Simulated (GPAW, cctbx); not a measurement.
# Ca3TlN: what bonding does to one electron reflection, worked out

Ca3TlN, Pm-3m (no. 221), a = 4.9539 Å, b = 4.9539 Å, c = 4.9539 Å, α = 90.00°, β = 90.00°, γ = 90.00°.

```csv
atom,mult.,x,y,z
Tl1,1,0,0,0
Ca1,3,0,1/2,1/2
N1,1,1/2,1/2,1/2
```

The structure was built from the perovskite structure type, with a starting volume within about 10 % of a database entry's, and then relaxed; it need not be the stable form.

A DFT run (GPAW, PBE, 550 eV, 5×5×5 k-points, Fermi–Dirac width 0.1 eV) gives the static X-ray structure factor of 011 as 63.393 e for the conventional cell; superposed free atoms give 62.981 e. **Problem.** Find the Fourier component V of the crystal potential and the two-beam extinction distance at 80 kV in both cases.

## 1. Geometry

The cell volume is Ω = 121.58 Å³ and d(011) = 3.5029 Å, so g = 1/d = 0.2855 Å⁻¹.

## 2. The nuclei

Electrons feel nuclei as well as electrons, so the nuclear charges are summed with the same phases.

Phase sums Σ exp(2πi h·x), turned so that the total is real and positive: Tl +1.000, Ca -1.000, N +1.000. Then F_Z = 81 × (+1.000) + 20 × (-1.000) + 7 × (+1.000) = 68.00 e. The electron term has the same sign for this reflection.

## 3. Mott–Bethe

Poisson's equation, term by term, gives V = (e/4πε₀)(F_Z − F)/(πΩg²), with e/4πε₀ = 14.3996 V Å.

The prefactor is 14.3996 × 3.5029²/(π × 121.58) = 0.46260 V per electron. Free atoms: (68.00 − 62.981) × 0.46260 = 2.322 V. Crystal: (68.00 − 63.393) × 0.46260 = 2.131 V. F changes by +0.65 % and V by -8.2 %: the same 0.41 e is measured against F_Z − F = 5.0 e in place of F = 63.0 e.

## 4. Extinction distance

In the two-beam case ξ = 1/(λU) with U = 2γm₀eV/h², that is ξ = 150.41 V Å²/(γλV).

At 80 kV, λ = 0.04176 Å and γ = 1.1566. Free atoms: ξ = 1341 Å. Crystal: ξ = 1461 Å. The thickness fringes go as sin²(πt/ξ), so the two patterns slip by a quarter of a period when t|1/ξ₁ − 1/ξ₀| = 1/4, at t ≈ 409 nm. Thermal motion, absorption and many-beam coupling, left out here, change a real pattern.

## 5. Answer

V(011) is 2.13 V against 2.32 V, and ξ is 1461 against 1341 Å. Limits: static atoms, two beams.

Run times and hardware (Ca3TlN), on shared hosts:

| program | run | level | atoms | k-mesh | cutoff | hardware | wall time |
| --- | --- | --- | --- | --- | --- | --- | --- |
| GPAW | relaxation | PBE | 5 | 4×4×4 | 900 eV | 4 MPI ranks of Arm Neoverse V1 | 61 s |
| GPAW | SCF and density | PBE | 5 | 5×5×5 | 550 eV | 4 MPI ranks of Arm Neoverse V1 | 15 s |
| cctbx | structure factors | – | – | – | – | 1 thread of Arm Neoverse V1 | 0.4 s |

Each time is that of one step. Some steps read the files of earlier runs, which need not all be listed here.

[Outputs are excerpts: Python notices, other lines and further rows are left out; steps that failed or that the build refused (PBEsol, TPSS) are not shown.]

[Logs are printed without paths, hosts, clocks, repeated set-up lines and the standing remarks that a program may print on its own settings, such as how far it seeks lower states.]
